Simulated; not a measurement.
# Decaying states in the gap of BaSrAlSbO6

Wanted: the relaxed cell of BaSrAlSbO6, its band edges and its decay constants. It is built by putting Al for Y in the BaSrYSbO6 structure of space group F-43m, with the volume rescaled by atomic radii. The parent structure comes from the Materials Project.

Calculated with an electronic-structure code; PBEsol DFT, plane waves, PAW files, in the first sound run; inputs show where later runs differ.

The structure was built from a prototype and need not be the compound's stable phase.

## (1) Set-up

It takes space group F-43m (No. 216, cubic). The conventional cell has a = 8.129 Å, b = 8.129 Å, c = 8.129 Å, α = 90.00°, β = 90.00°, γ = 90.00°. Nearest to Ba lie 12 O at 2.88 Å. Sr has 12 O at 2.88 Å nearest. Nearest to Al lie 6 O at 2.14 Å. Nearest to Sb lie 6 O at 1.93 Å. Nearest to O lie 1 Sb at 1.93 Å and 1 Al at 2.14 Å and 2 Sr at 2.88 Å and 2 Ba at 2.88 Å. It derives from BaSrYSbO6. Al for Y in the BaSrYSbO6 structure of space group F-43m. Farther neighbours and most contacts between anions are not listed.

## (2) Cell and atoms at rest

The substituted atoms don't fit the parent's cell, so cell and atoms relax together. A small smearing keeps the run stable in case the gap closes on the way.

File input.yaml:

```yaml
crystal:
  lattice:
    - [0.0, 4.0642806881, 4.0642806881]
    - [4.0642806881, 0.0, 4.0642806881]
    - [4.0642806881, 4.0642806881, 0.0]
  atoms:
    - { symbol: Ba, position: [0.75, 0.75, 0.75] }
    - { symbol: Sr, position: [0.25, 0.25, 0.25] }
    - { symbol: Al, position: [0.5, 0.5, 0.5] }
    - { symbol: Sb, position: [0.0, 0.0, 0.0] }
    - { symbol: O, position: [0.76308336, 0.23691664, 0.23691664] }
    - { symbol: O, position: [0.23691664, 0.76308336, 0.76308336] }
    - { symbol: O, position: [0.23691664, 0.76308336, 0.23691664] }
    - { symbol: O, position: [0.76308336, 0.23691664, 0.76308336] }
    - { symbol: O, position: [0.23691664, 0.23691664, 0.76308336] }
    - { symbol: O, position: [0.76308336, 0.76308336, 0.23691664] }
kpoints:
  mp_grid: { grid: [6, 6, 6] }
scf:
  occupations: { method: gaussian, width: 0.03 }
hamiltonian:
  xc: pbesol
output:
  forces: true
  stress: true
relax:
  f_tol: 0.02
  max_steps: 60
  cell: {}
```

Started as:

```sh
$ dft run input.yaml --threads 2 --pin off --max-ram 4096MiB --backend cpu --events-out ev --progress --plain --runs-dir out
```

Numbers of over 12 decimals in the logs are rounded to 6 here.

What it wrote:

```text
Engine: dft, x86_64-unknown-linux-gnu
Pseudopotentials: kind: paw
Pseudopotential: Ba, paw, valence charge 10, recommended cutoff 420 eV (normal), Ba.paw
Pseudopotential: Sr, paw, valence charge 10, recommended cutoff 420 eV (normal), Sr.paw
Pseudopotential: Al, paw, valence charge 3, recommended cutoff 420 eV (normal), Al.paw
Pseudopotential: Sb, paw, valence charge 15, recommended cutoff 420 eV (normal), Sb.paw
Pseudopotential: O, paw, valence charge 6, recommended cutoff 420 eV (normal), O.paw
Functional definition: PBEsol
  exchange = pbesol_x
  correlation = pbesol_c
Crystal: 10 atoms, lattice volume = 134.271 Å³
Basis set: ecut = 420 eV, 2685 PW (Γ), exchange–correlation on 80×80×80 points (8 copies of the dense FFT grid, shifted against one another)
Bands: 47, of which v1, the nominal top of the filled ones, is band 37 counted from 1 (36 counted from 0)
Symmetry: 24 space group operations
Space group: F-43m (ITA 216), of the structure as read, at distance tolerance 5.1e-5 Å
k-points: 16 of 216 (time reversal used)
Non-local potential: Ba, projectors of the file, l = 0: 3, l = 1: 2, l = 2: 2, l = 3: 2
Non-local potential: Sr, projectors of the file, l = 0: 3, l = 1: 2, l = 2: 2
Non-local potential: Al, projectors of the file, l = 0: 2, l = 1: 2, l = 2: 1
Non-local potential: Sb, projectors of the file, l = 0: 2, l = 1: 2, l = 2: 2, l = 3: 2
Non-local potential: O, projectors of the file, l = 0: 2, l = 1: 2, l = 2: 1
PAW form: soft (Blöchl's): semilocal exchange-correlation on the pseudo side does not see the compensation charge
PAW frozen core: Ba, regenerated for the run's functional, and the local potential with it (the file was generated under x = pbe(κ = 0.804, μ = 0.219515), c = pbe(β = 0.066725))
PAW frozen core: Sr, regenerated for the run's functional, and the local potential with it (the file was generated under x = pbe(κ = 0.804, μ = 0.219515), c = pbe(β = 0.066725))
PAW frozen core: Al, regenerated for the run's functional, and the local potential with it (the file was generated under x = pbe(κ = 0.804, μ = 0.219515), c = pbe(β = 0.066725))
PAW frozen core: Sb, regenerated for the run's functional, and the local potential with it (the file was generated under x = pbe(κ = 0.804, μ = 0.219515), c = pbe(β = 0.066725))
PAW frozen core: O, regenerated for the run's functional, and the local potential with it (the file was generated under x = pbe(κ = 0.804, μ = 0.219515), c = pbe(β = 0.066725))
PAW one-centre angular grid: Ba, 194 points (default); XC on 64 Gauss nodes
PAW one-centre angular grid: Sr, 110 points (default); XC on 64 Gauss nodes
PAW one-centre angular grid: Al, 110 points (default); XC on 64 Gauss nodes
PAW one-centre angular grid: Sb, 590 points (default); XC on 64 Gauss nodes
PAW one-centre angular grid: O, 110 points (default); XC on 64 Gauss nodes
Initial density: superposition of atomic densities (neutral atoms: chi_scale 0, normalization atom), corrected by the library's trained network
Initial wavefunctions: pseudopotential atomic-orbital guess
Functional: x = pbesol(κ = 0.804, μ = 0.123457), c = pbesol(β = 0.046)
SCF iter   1: F=—  HF=-19661.178873 eV  |F-HF|=—  |Δ(HF+E_count)|=         —  Δρ=1.44e-2  dr2=2.36e-1  ethr=1.77e-3  ⟨swp⟩=8.4  Hψ=4067  notcnv=0  defer=5
preconditioner: auto → Resta (q_TF=auto, 2.470 Å⁻¹)  ε∞=3.9  [insulator: Δε(μ)=1.461 eV  Ē_g=14.733 eV  σ=0.030 eV  W_gap=1.00  n_scr=26 (ndim 8)  ℏωp=25.2 eV  f_vac=0.000  D(μ)=0.00/eV (n_scr^D=0)  ε∞_Penn≈3.9]
SCF iter   2: F=—  HF=-19661.115680 eV  |F-HF|=—  |Δ(HF+E_count)|=   6.32e-2  Δρ=2.71e-3  dr2=7.15e-3  ethr=3.19e-4  ⟨swp⟩=2.8  Hψ=1410  notcnv=0  defer=59
SCF iter   3: F=—  HF=-19661.114320 eV  |F-HF|=—  |Δ(HF+E_count)|=   1.36e-3  Δρ=1.09e-3  dr2=2.33e-3  ethr=9.66e-6  ⟨swp⟩=2.0  Hψ=1018  notcnv=0  defer=59
SCF iter   4: F=—  HF=-19661.113834 eV  |F-HF|=—  |Δ(HF+E_count)|=   4.86e-4  Δρ=2.76e-4  dr2=1.43e-4  ethr=3.14e-6  ⟨swp⟩=2.7  Hψ=1223  notcnv=0  defer=59
SCF iter   5: F=—  HF=-19661.113811 eV  |F-HF|=—  |Δ(HF+E_count)|=   2.29e-5  Δρ=3.65e-5  dr2=3.01e-6  ethr=1.93e-7  ⟨swp⟩=2.6  Hψ=1356  notcnv=0  defer=59
SCF iter   6: F=—  HF=-19661.113829 eV  |F-HF|=—  |Δ(HF+E_count)|=   1.72e-5  Δρ=7.88e-6  dr2=8.27e-8  ethr=1.35e-10  ⟨swp⟩=4.4  Hψ=3829  notcnv=0
SCF iter   7: F=-19661.113829 eV  HF=-19661.113829 eV  |F-HF|=8.80e-10  |Δ(HF+E_count)|=   5.78e-8  Δρ=1.82e-6  dr2=3.74e-9  ethr=1.12e-10  ⟨swp⟩=3.0  Hψ=2871  notcnv=0
SCF 1 converged in 7 iterations: F = -19661.113829 eV  dr2 = 3.74e-9
  greatest PAW one-centre occupation: 0.999 electrons in one spin orbital (limit 2), on the Sb atom at site 3 (counted from 0), in its partial waves of l = 2
relax step   1: F+E_penalty+E_count = -19661.11382860 eV  Δ(F+E_penalty+E_count) = +0.000e0 eV  max|allowed force component| = 3.452e0 eV/Å  Δτ_max = 0.0000 Å  P = -5.761 GPa  Ω = 134.271 Å³  (7 SCF iters, dr2 threshold 1.00e-7 eV, accepted)
Crystal: 10 atoms, lattice volume = 122.104 Å³
Basis set: ecut = 420 eV, 2421 PW (Γ), exchange–correlation on 80×80×80 points (8 copies of the dense FFT grid, shifted against one another)
Initial density: handed on by an earlier stage of this run
Initial wavefunctions: those handed on with the density
iter 1 solved again at ethr=2.13e-4 eV; its pass at ethr=3.10e-3 eV (dr2=1.58e-1 eV) is discarded
SCF iter   1: F=—  HF=-19662.876258 eV  |F-HF|=—  |Δ(HF+E_count)|=         —  Δρ=1.65e-2  dr2=1.62e-1  ethr=2.13e-4  ⟨swp⟩=3.0  Hψ=4053  notcnv=0
preconditioner: auto → Resta (q_TF=auto, 2.510 Å⁻¹)  ε∞=3.5  [insulator: Δε(μ)=2.191 eV  Ē_g=18.184 eV  σ=0.030 eV  W_gap=1.00  n_scr=26 (ndim 8)  ℏωp=28.5 eV  f_vac=0.000  D(μ)=0.00/eV (n_scr^D=0)  ε∞_Penn≈3.5]
SCF iter   2: F=—  HF=-19662.842093 eV  |F-HF|=—  |Δ(HF+E_count)|=   3.42e-2  Δρ=8.25e-3  dr2=2.99e-2  ethr=2.13e-4  ⟨swp⟩=3.1  Hψ=1306  notcnv=0
SCF iter   3: F=—  HF=-19662.837669 eV  |F-HF|=—  |Δ(HF+E_count)|=   4.42e-3  Δρ=1.55e-3  dr2=1.40e-3  ethr=4.04e-5  ⟨swp⟩=3.2  Hψ=1334  notcnv=0
SCF iter   4: F=—  HF=-19662.837542 eV  |F-HF|=—  |Δ(HF+E_count)|=   1.28e-4  Δρ=4.88e-4  dr2=1.65e-4  ethr=1.90e-6  ⟨swp⟩=2.1  Hψ=1187  notcnv=0
SCF iter   5: F=—  HF=-19662.837583 eV  |F-HF|=—  |Δ(HF+E_count)|=   4.15e-5  Δρ=8.61e-5  dr2=7.74e-6  ethr=2.23e-7  ⟨swp⟩=2.0  Hψ=1004  notcnv=0
SCF iter   6: F=-19662.837585 eV  HF=-19662.837585 eV  |F-HF|=9.07e-8  |Δ(HF+E_count)|=   1.53e-6  Δρ=2.14e-5  dr2=3.12e-7  ethr=1.35e-9  ⟨swp⟩=5.0  Hψ=3160  notcnv=0
SCF 2 converged in 6 iterations: F = -19662.837585 eV  dr2 = 3.12e-7
  greatest PAW one-centre occupation: 0.998 electrons in one spin orbital (limit 2), on the Sb atom at site 3 (counted from 0), in its partial waves of l = 2
relax step   2: F+E_penalty+E_count = -19662.83758489 eV  Δ(F+E_penalty+E_count) = -1.724e0 eV  max|allowed force component| = 8.650e-1 eV/Å  Δτ_max = 0.1088 Å  P = +0.681 GPa  Ω = 122.104 Å³  energy of the carried Pulay correction = +4.768e-2 eV  (6 SCF iters, dr2 threshold 1.00e-6 eV, accepted)
Crystal: 10 atoms, lattice volume = 121.304 Å³
iter 1 solved again at ethr=1.56e-5 eV; its pass at ethr=3.10e-3 eV (dr2=1.15e-2 eV) is discarded
SCF iter   1: F=—  HF=-19662.908563 eV  |F-HF|=—  |Δ(HF+E_count)|=         —  Δρ=4.98e-3  dr2=1.19e-2  ethr=1.56e-5  ⟨swp⟩=3.4  Hψ=3679  notcnv=0
preconditioner: auto → Resta (q_TF=auto, 2.513 Å⁻¹)  ε∞=4.0  [insulator: Δε(μ)=1.889 eV  Ē_g=15.335 eV  σ=0.030 eV  W_gap=1.00  n_scr=26 (ndim 8)  ℏωp=26.5 eV  f_vac=0.000  D(μ)=0.00/eV (n_scr^D=0)  ε∞_Penn≈4.0]
SCF iter   2: F=—  HF=-19662.906066 eV  |F-HF|=—  |Δ(HF+E_count)|=   2.50e-3  Δρ=2.38e-3  dr2=2.15e-3  ethr=1.56e-5  ⟨swp⟩=2.3  Hψ=1128  notcnv=0  defer=2
SCF iter   3: F=—  HF=-19662.905794 eV  |F-HF|=—  |Δ(HF+E_count)|=   2.72e-4  Δρ=5.17e-4  dr2=1.31e-4  ethr=2.91e-6  ⟨swp⟩=2.1  Hψ=1023  notcnv=0  defer=2
SCF iter   4: F=—  HF=-19662.905794 eV  |F-HF|=—  |Δ(HF+E_count)|=   2.19e-7  Δρ=1.44e-4  dr2=6.82e-6  ethr=1.77e-7  ⟨swp⟩=2.0  Hψ=1151  notcnv=0  defer=2
SCF iter   5: F=-19662.905794 eV  HF=-19662.905795 eV  |F-HF|=5.83e-8  |Δ(HF+E_count)|=   1.77e-7  Δρ=1.17e-5  dr2=1.79e-7  ethr=1.35e-9  ⟨swp⟩=4.9  Hψ=2747  notcnv=0
SCF 3 converged in 5 iterations: F = -19662.905794 eV  dr2 = 1.79e-7
relax step   3: F+E_penalty+E_count = -19662.90579447 eV  Δ(F+E_penalty+E_count) = -6.821e-2 eV  max|allowed force component| = 7.236e-2 eV/Å  Δτ_max = 0.0295 Å  P = +0.556 GPa  Ω = 121.304 Å³  energy of the carried Pulay correction = +5.098e-2 eV  (5 SCF iters, dr2 threshold 1.00e-6 eV, accepted)
[...]
relax step   4: F+E_penalty+E_count = -19662.90441941 eV  Δ(F+E_penalty+E_count) = +1.375e-3 eV  max|allowed force component| = 2.452e-3 eV/Å  Δτ_max = 0.0029 Å  P = -0.240 GPa  Ω = 121.939 Å³  energy of the carried Pulay correction = +4.836e-2 eV  (4 SCF iters, dr2 threshold 7.73e-7 eV, accepted)
[...]
relax step   5: F+E_penalty+E_count = -19662.90527711 eV  Δ(F+E_penalty+E_count) = -8.577e-4 eV  max|allowed force component| = 1.204e-3 eV/Å  Δτ_max = 0.0001 Å  P = +0.005 GPa  Ω = 121.762 Å³  energy of the carried Pulay correction = +4.909e-2 eV  (4 SCF iters, dr2 threshold 1.44e-7 eV, accepted)
[...]
relax step   6: F+E_penalty+E_count = -19662.87560963 eV  Δ(F+E_penalty+E_count) = +2.967e-2 eV  max|allowed force component| = 2.445e-4 eV/Å  Δτ_max = 0.0000 Å  P = -0.442 GPa  Ω = 121.762 Å³  stress off target by 4.42e-1 GPa  SCF on the basis re-selected at this cell (its energy is not comparable with the rows above)  (6 SCF iters)
[...]
relax step   7: F+E_penalty+E_count = -19662.87737973 eV  Δ(F+E_penalty+E_count) = -1.770e-3 eV  max|allowed force component| = 3.861e-5 eV/Å  Δτ_max = 0.0004 Å  P = +0.005 GPa  Ω = 121.438 Å³  energy of the carried Pulay correction = +1.326e-3 eV  (4 SCF iters, dr2 threshold 4.89e-7 eV, accepted)
iter 1 solved again at ethr=7.51e-7 eV; its pass at ethr=3.10e-3 eV (dr2=5.56e-4 eV) is discarded
SCF iter   1: F=—  HF=-19662.875975 eV  |F-HF|=—  |Δ(HF+E_count)|=         —  Δρ=2.74e-5  dr2=2.18e-7  ethr=7.51e-7  ⟨swp⟩=3.5  Hψ=5971  notcnv=0
eigensolver tolerance schedule: the retry pair's looser diagonalisation over-reported the residual by 2554.33 of it (diagonalisation noise at 1.63 of the residual, at the tolerance the schedule requests for it); recorded, not acted on — ethr = c·dr2/N_el stays at c = 1.0e-1
preconditioner: auto → Resta (q_TF=auto, 2.512 Å⁻¹)  ε∞=4.0  [insulator: Δε(μ)=1.901 eV  Ē_g=15.339 eV  σ=0.030 eV  W_gap=1.00  n_scr=26 (ndim 8)  ℏωp=26.5 eV  f_vac=0.000  D(μ)=0.00/eV (n_scr^D=0)  ε∞_Penn≈4.0]
SCF iter   2: F=—  HF=-19662.875994 eV  |F-HF|=—  |Δ(HF+E_count)|=   1.85e-5  Δρ=1.36e-5  dr2=8.02e-8  ethr=2.94e-10  ⟨swp⟩=3.6  Hψ=1991  notcnv=0
SCF iter   3: F=—  HF=-19662.875994 eV  |F-HF|=—  |Δ(HF+E_count)|=   2.61e-8  Δρ=5.96e-6  dr2=1.47e-8  ethr=1.08e-10  ⟨swp⟩=2.8  Hψ=1119  notcnv=0
SCF iter   4: F=—  HF=-19662.875994 eV  |F-HF|=—  |Δ(HF+E_count)|=   7.29e-9  Δρ=7.13e-7  dr2=4.72e-10  ethr=1.99e-11  ⟨swp⟩=2.8  Hψ=1428  notcnv=0
SCF iter   5: F=-19662.875994 eV  HF=-19662.875994 eV  |F-HF|=5.09e-11  |Δ(HF+E_count)|=  3.64e-12  Δρ=2.28e-7  dr2=6.55e-11  ethr=1.00e-12  ⟨swp⟩=5.0  Hψ=2921  notcnv=0
SCF 8 converged in 5 iterations: F = -19662.875994 eV  dr2 = 6.55e-11
relax step   8: F+E_penalty+E_count = -19662.87599372 eV  Δ(F+E_penalty+E_count) = +1.386e-3 eV  max|allowed force component| = 8.630e-6 eV/Å  Δτ_max = 0.0000 Å  P = -0.006 GPa  Ω = 121.438 Å³  stress off target by 6.42e-3 GPa  SCF on the basis re-selected at this cell (its energy is not comparable with the rows above)  (5 SCF iters)
basis re-selected at this cell: Δ(F+E_penalty+E_count) = +1.386e-3 eV, ΔP = -0.011 GPa vs the last step (what re-selecting the basis moved, of the pressure what is left beyond the Pulay correction that the steps carried, after the strain that the cell walked since its last selection, with what the two solves' SCF thresholds leave and, on support functions, any second-order correction that the steps lacked; it is no m [...]
SCF converged after 5 iterations
Free energy (F): -19662.875994 eV
Harris-Foulkes:  -19662.875994 eV  (|F-HF|=5.09e-11)
Internal energy: -19662.875994 eV  (E = F + TS)
E sigma→0 (E₀):  -19662.875994 eV
Fermi energy:    11.101737 eV
--- Per-component energies (eV) ---
  E_band       = -92.378413
  E_kinetic    = 1713.381143
  E_local      = -4155.770463  (includes V_loc(G=0)·N_el)
  E_nonlocal   = 934.211951
  E_hartree    = 1609.733423
  E_xc         = -960.664808
  E_vxc        = -995.312796  (∫ρ·V_xc dr)
  E_paw        = -13664.310143  (= ΣΔE_a)
  E_vpaw       = -808.369666  (= ΣTr[D̂ρ^β])
  E_aug_tail   = 0.014591  (compensation charges beyond the density's cutoff)
  E_ewald      = -5140.320192
  E_core_change = 0.848504  (= ΣΔE_core)
  E_smearing   = -0.000000  (= −TS)
  E_closure    = 0.000000  (closes the sum)
  Σ components = -19662.875994   (vs F -19662.875994, Δ=0.00e0)
--- Forces (eV/Å), atoms counted from 1 ---
  atom   1  Ba     0.00000000    -0.00000000     0.00000000
  atom   2  Sr    -0.00000000     0.00000000    -0.00000000
  atom   3  Al    -0.00000000    -0.00000000    -0.00000000
  atom   4  Sb    -0.00000000     0.00000000     0.00000000
  atom   5  O     -0.00000863     0.00000000     0.00000000
  atom   6  O      0.00000863    -0.00000000    -0.00000000
  atom   7  O      0.00000000    -0.00000863     0.00000000
  atom   8  O     -0.00000000     0.00000863    -0.00000000
  atom   9  O      0.00000000    -0.00000000    -0.00000863
  atom  10  O     -0.00000000     0.00000000     0.00000863
  max |Σ_I F_I| component: 1.46e-17 eV/Å
--- Stress (GPa, compression-positive) ---
       -0.006419      -0.000000      -0.000000
       -0.000000      -0.006419      -0.000000
       -0.000000      -0.000000      -0.006419
  P = ⅓ Tr σ = -0.0064 GPa (-0.064 kbar)
--- Relaxed structure (6 steps of the walk, 6 accepted, 2 SCFs on fresh bases) ---
  F+E_penalty+E_count = -19662.87599372 eV   max|allowed force component| = 8.630e-6 eV/Å   (the final SCF, on the basis selected at the relaxed cell)
  cell:  # Å, volume = 121.4379 Å³
    - [0, 3.930442, 3.930442]
    - [3.930442, 0, 3.930442]
    - [3.930442, 3.930442, 0]
  atoms:
    - { symbol: Ba, position: [0.750000, 0.750000, 0.750000] }
    - { symbol: Sr, position: [0.25, 0.25, 0.25] }
    - { symbol: Al, position: [0.5, 0.5, 0.5] }
    - { symbol: Sb, position: [-5.627044815784489e-19, 2.8527033125354955e-19, -2.9994232958803818e-19] }
    - { symbol: O, position: [0.746358, 0.253642, 0.253642] }
    - { symbol: O, position: [0.253642, 0.746358, 0.746358] }
    - { symbol: O, position: [0.253642, 0.746358, 0.253642] }
    - { symbol: O, position: [0.746358, 0.253642, 0.746358] }
    - { symbol: O, position: [0.253642, 0.253642, 0.746358] }
    - { symbol: O, position: [0.746358, 0.746358, 0.253642] }
```

Wall time 31 s (2 threads of Intel Xeon Platinum 8488C (Sapphire Rapids), shared host); peak memory 0.5 GiB; 59 s of CPU time.

Step by step:

```tsv
step	energy less that of the first step (eV)	largest force component (eV/Å)	pressure (GPa)	volume (Å³)
1	0.0000	3.4522	-5.76	134.27
2	-1.7238	0.8650	0.68	122.10
3	-1.7920	0.0724	0.56	121.30
4	-1.7906	0.0025	-0.24	121.94
5	-1.7914	0.0012	0.00	121.76
6*	-1.7618	0.0002	-0.44	121.76
7	-1.7636	0.0000	0.01	121.44
8*	-1.7622	0.0000	-0.01	121.44
```

Relaxation steps marked * repeat the geometry before them on a plane-wave basis chosen anew for their cell, so energy and pressure can jump there.

Forces are held to the 24 operations that the run works with; a distortion that breaks them can't arise in this run.

```tsv
conventional cell, symmetrised	before	after	change
a (Å)	8.129	7.861	-3.3 %
b (Å)	8.129	7.861	-3.3 %
c (Å)	8.129	7.861	-3.3 %
volume (Å³/atom)	13.43	12.14	-9.6 %
```

The atoms that moved most (Å, as changes of fractional coordinates times the final cell):

```tsv
atom	dx	dy	dz	length
O7	0.000	0.131	0.000	0.131
O5	0.131	0.000	0.000	0.131
O9	0.000	0.000	0.131	0.131
O8	0.000	-0.131	0.000	0.131
O10	0.000	0.000	-0.131	0.131
O6	-0.131	0.000	0.000	0.131
```

Numbers from this step:

```
free energy  : -19662.8760 eV
Fermi energy : 11.10 eV
pressure     : -0.006419 GPa
```

The largest force component on a free atom ends at 8.6e-6 eV/Å.

(Continued in part 2 of 3.)

[Logs are printed without paths, hosts, clocks, repeated set-up lines and the standing remarks that a program may print on its own settings, such as how far it seeks lower states.]

[Hosts, paths, dates, database ids (printed as entryN), source tags and the programs' standing remarks are cut or masked in the printed files.]
